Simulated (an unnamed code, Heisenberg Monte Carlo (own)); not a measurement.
## 1 ML Ni on Au(111), hcp site, 3 substrate layers: checking a spin model with pencil and paper

Given the computed couplings of 1 ML Ni on Au(111), hcp site, 3 substrate layers, work out by hand what they imply, and check the program's own numbers.

Program: the unnamed code. Level of theory: PBEsol; plane-wave spin-polarised DFT, collinear, PAW, exchange couplings from one run's states; PAW set soft_1. Results are calculated unless marked as measured.

In doubt: couplings from runs with rigid moments are approximate, which bears on exchange couplings and what follows from them.

## 1. The starting structure

The cell holds 4 atoms: 3 Au and 1 Ni. Cell: a = 2.878 Å, b = 2.878 Å, c = 20.801 Å, α = 90.0°, β = 90.0°, γ = 120.0°. pseudomorphic film on a typed substrate lattice, hard-sphere layer spacings, unrelaxed, 14 A of vacuum. Vacuum lies along c.

## 2. What the run gave

File input.yaml:

```yaml
crystal:
  lattice:
    - [2.877925, 0.0, 0.0]
    - [-1.438962, 2.492356, 0.0]
    - [0.0, 0.0, 20.801065]
  atoms:
    - { symbol: Au, position: [0.0, 0.0, 0.336521] }
    - { symbol: Au, position: [0.666667, 0.333333, 0.449487] }
    - { symbol: Au, position: [0.333333, 0.666667, 0.562453] }
    - { symbol: Ni, position: [0.666667, 0.333333, 0.663479], spin: 0.7 }
magnetization:
  spin_polarized: true
kpoints:
  mp_grid: { grid: [18, 18, 1] }
  band_path:
    path:
      - [0.0, 0.0, 0.0]
      - [0.5000000338, 7.08e-08, 0.0]
      - [0.3333333558, 0.3333333816, 0.0]
      - [0.0, 0.0, 0.0]
    npoints: 11
hamiltonian:
  xc: pbesol
  pseudopotentials: { kind: paw, paw: { folder: soft_1 }, xc_functional: pbe }
scf:
  occupations: { method: fermi_dirac, width: 0.1 }
  lower_state_search: "off"
output:
  write_bands: true
  eigenstates:
    nscf_kmesh: { grid: [28, 28, 1] }
    top_band: c76
    exchange_couplings: { magnetic: [{ species: Ni }] }
checkpoint:
  read: ground.run
```

Command:

```console
$ dft run input.yaml --threads 4 --pin off --max-ram 8192MiB --backend cpu --events-out ev --progress --plain --runs-dir out
```

Numbers of over 12 decimals in the logs are rounded to 6 here.

The program printed:

```text
[...]
k-point 0 ↑: bands = [... 34 lower, 3.5340, 3.9696, 3.9696, 4.5033, 4.5816, 4.5816, 5.8206, 10.0925, ... 4 higher]
  k-point 1 ↑: bands = [... 34 lower, 3.5776, 3.9608, 3.9880, 4.4677, 4.5819, 4.7368, 6.0647, 10.1513, ... 4 higher]
  k-point 2 ↑: bands = [... 34 lower, 3.6397, 3.9749, 4.0425, 4.3363, 4.5824, 5.1480, 6.6629, 10.3222, ... 4 higher]
  k-point 36 ↓: bands = [... 34 lower, 4.7955, 5.1826, 8.1159, 8.1362, 8.4759, 9.7601, 9.8047, 9.8805, ... 4 higher]
[key lines of the parts left out:]
SCF converged after 3 iterations
Magnetization: 0.6499 μB (37.8250 up, 37.1750 down)
Free energy (F): -44829.529958 eV
Fermi energy:    5.295824 eV
```

Run time: 14 min. Hardware: 4 threads of Arm Neoverse V2, shared host; peak memory 3.4 GiB; 55 min of CPU time.

This run about the ferromagnetic state, at constrained moments, gave the couplings below. The convention is E = −Σ J_ij e_i·e_j over ordered pairs of unit vectors, so every pair counts twice and J > 0 favours parallel moments. The Ni atoms that carry the moments see the same couplings, so one of them stands for all; s is +1 for neighbours whose moment is parallel in this state and −1 for opposed ones.

```
distance (Å)  neighbours z   s  J (meV)
        2.88             6  +1     3.74
        4.98             6  +1    0.602
        5.76             6  +1   -0.171
        7.61            12  +1   0.0679
        8.63             6  +1   -0.202
```

Shells beyond 8.63 Å are left out: from this cut on the running sum stays, over the next shells, within 2.5 % of the sum out to 10.0 Å, so closeness to the program's value is partly built in; the exercise shows the formula.

## 3. Mean-field temperature

Replace the neighbours of one spin by their thermal mean, ⟨e_j⟩ = s_j m ẑ. Since each pair enters the energy twice, the spin feels E = −h e_z with h = 2 J₀ m and J₀ = Σ z s J. A classical unit vector in this field has m = L(h/k_BT), and the Langevin function starts as L(x) ≈ x/3. A solution with m ≠ 0 first appears where 2 J₀/(3 k_BT) = 1.

| distance (Å) | z × s × J | term (meV) | running J₀ (meV) | 2 J₀/3k_B (K) |
| --- | --- | --- | --- | --- |
| 2.88 | 6 × (+1) × (3.74) | 22.4 | 22.4 | 174 |
| 4.98 | 6 × (+1) × (0.602) | 3.61 | 26.1 | 202 |
| 5.76 | 6 × (+1) × (-0.171) | -1.03 | 25.0 | 194 |
| 7.61 | 12 × (+1) × (0.0679) | 0.815 | 25.8 | 200 |
| 8.63 | 6 × (+1) × (-0.202) | -1.21 | 24.6 | 191 |

With k_B = 0.08617 meV/K: T = 2 × 24.63 / (3 × 0.08617) = 191 K. The program, summing all shells, gives 187 K.

## 4. A magnon energy

A small precession e_i ∝ exp(iq·R_i) about the ferromagnet obeys ħω(q) = (2g/μ)[J(0) − J(q)], without damping, with g = 2, μ = 0.6397 the moment in Bohr magnetons that a rotation carries, and J(q) = Σ J cos(q·R). At the point M, q = (0.500, 0.000, 0.000) in fractions of the reciprocal vectors:

| distance (Å) | z | Σ cos(q·R) | (z − Σ cos) × J (meV) |
| --- | --- | --- | --- |
| 2.88 | 6 | -2.00 | 29.9 |
| 4.98 | 6 | -2.00 | 4.82 |
| 5.76 | 6 | 6.00 | 0 |
| 7.61 | 12 | -4.00 | 1.09 |
| 8.63 | 6 | -2.00 | -1.62 |

The sum is 34.2 meV, so ħω = 4 × 34.21 / 0.6397 = 214 meV. The program's branch has 212 meV there.

## 5. Results

```json
{"J₀ from the table": "24.6 meV", "mean-field temperature by hand": "191 K", "mean-field temperature of the program": "187 K", "magnon at M, by hand and by the program": "214 and 212 meV"}
```

The table gives J₀ = 24.6 meV and a mean-field temperature of 191 K, 2.0 % from the program's value. Summed by distance, the neighbours at 2.88 Å support the order most, with 22.4 meV. The negative terms, 2 of 5, work against the order and lower J₀ by 2.24 meV together.

To bear in mind: Isotropic couplings in fewer than three dimensions give no order above 0 K, so the mean-field number is a scale of the couplings and no transition. In sibling runs with other settings (the kind of rotation and strain; 7 of 7 at rigid moments) the mean-field temperature, where this order stays the lowest by its couplings, runs from 180 to 186 K. This exercise is set only for crystals whose listed pairs give the program's mean-field value within 4 %, so that agreement is no test of the method. Temperatures are for classical spins of fixed length. The program's own search for lower states was off in the run that this rests on.

[Logs and program files are shortened in this print: banners, set-up blocks, solver, clock and traceback lines can be left out without a mark of their own.]

[Logs are printed without paths, hosts, clocks, repeated set-up lines and the standing remarks that a program may print on its own settings, such as how far it seeks lower states.]

[Hosts, paths, dates, database ids (printed as entryN), source tags and the programs' standing remarks are cut or masked in the printed files.]

[Where a cell is said to come from a database of computed structures, the database is the Materials Project.]
